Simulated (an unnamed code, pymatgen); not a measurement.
# Powder indexing, worked

The list is the powder pattern of one crystalline phase, taken with Cu Kα1 X-rays, λ = 1.54056 Å. It contains Cd, Co, Cl and S.

Simulated with pymatgen: kinematic powder X-ray diffraction, neutral independent atoms without anomalous dispersion, Lorentz-polarisation factor of an unpolarised beam without monochromator; isotropic B of 0.48 Å² (Cd), 0.76 Å² (Co), 0.89 Å² (Cl) and 0.88 Å² (S). Listed are lines of intensity 2 or more between 5° and 75°, the first 20.

| 2θ (°) | I |
| --- | --- |
| 13.240 | 28.0 |
| 19.955 | 32.3 |
| 26.662 | 3.0 |
| 26.720 | 100.0 |
| 27.526 | 40.0 |
| 29.930 | 2.6 |
| 38.104 | 36.7 |
| 38.146 | 76.3 |
| 38.697 | 87.7 |
| 40.549 | 6.1 |
| 43.415 | 9.1 |
| 47.148 | 3.1 |
| 47.683 | 17.6 |
| 51.613 | 2.5 |
| 54.923 | 5.2 |
| 55.049 | 23.0 |
| 55.465 | 54.1 |
| 56.887 | 2.0 |
| 62.102 | 4.5 |
| 62.219 | 15.2 |

**Task.** Index the lines, give the cell and say what the absences tell of the space group.

The lines index on tetragonal axes, where 1/d² = (h² + k²)/a² + l²/c². Least squares over the listed lines gives 1/a² = 0.044992 and 1/c² = 0.005600 Å⁻².

```
2θ (°)  1/d² obs  hkl  1/d² calc
13.240   0.02240  002    0.02240
19.955   0.05059  101    0.05059
26.662   0.08960  004    0.08960
26.720   0.08999  110    0.08998
27.526   0.09539  103    0.09540
29.930   0.11239  112    0.11239
38.104   0.17959  114    0.17959
38.146   0.17997  200    0.17997
38.697   0.18500  105    0.18500
40.549   0.20237  202    0.20237
43.415   0.23057  211    0.23056
47.148   0.26957  204    0.26957
47.683   0.27537  213    0.27536
51.613   0.31941  107    0.31941
54.923   0.35842  008    0.35842
55.049   0.35994  220    0.35994
55.465   0.36497  215    0.36497
56.887   0.38234  222    0.38234
62.102   0.44840  118    0.44840
62.219   0.44992  310    0.44992
```

Cell: a = 4.7144 Å, c = 13.3627 Å; volume 297.0 Å³.

All indices obey h+k+l=2n, so the lattice is body-centred (I). The space group sets no further condition on zones or rows. Absences alone leave I4, I-4, I4/m, I422, I4mm, I-4m2, I-42m and I4/mmm; intensities must choose among them.

The lines alone don't give the cell's content. In the model, 2 formula units of Cd2CoS2Cl2 fill the cell, 21.2 Å³ a site, density 4.68 g/cm³.

The structure behind the pattern is Cd2CoS2Cl2 in I4/mmm (no. 139):

```
site  atom    x    y       z
  4e    Cd  1/2  1/2  0.1169
  2a    Co    0    0       0
  4e    Cl    0    0  0.1994
  4c     S    0  1/2       0
```

The structure is made up (other elements in a known structure type) and was relaxed with DFT (PBE) in that symmetry; it need not be stable.

Measured cost of the runs behind these results (Cd2CoS2Cl2), all on 4 threads of Arm Neoverse V2, shared host:

| program | run | level | atoms | k-mesh | cutoff | wall time |
| --- | --- | --- | --- | --- | --- | --- |
| pymatgen | X-ray powder pattern | – | – | – | – | 1.2 s |
| unnamed code | cell relaxation | PBE, spin-polarised | 7 | 9×9×9 | 420 eV | 4.3 min |

[Logs are printed without paths, hosts, clocks, repeated set-up lines and the standing remarks that a program may print on its own settings, such as how far it seeks lower states.]

[A formula made up here can match a known compound.]
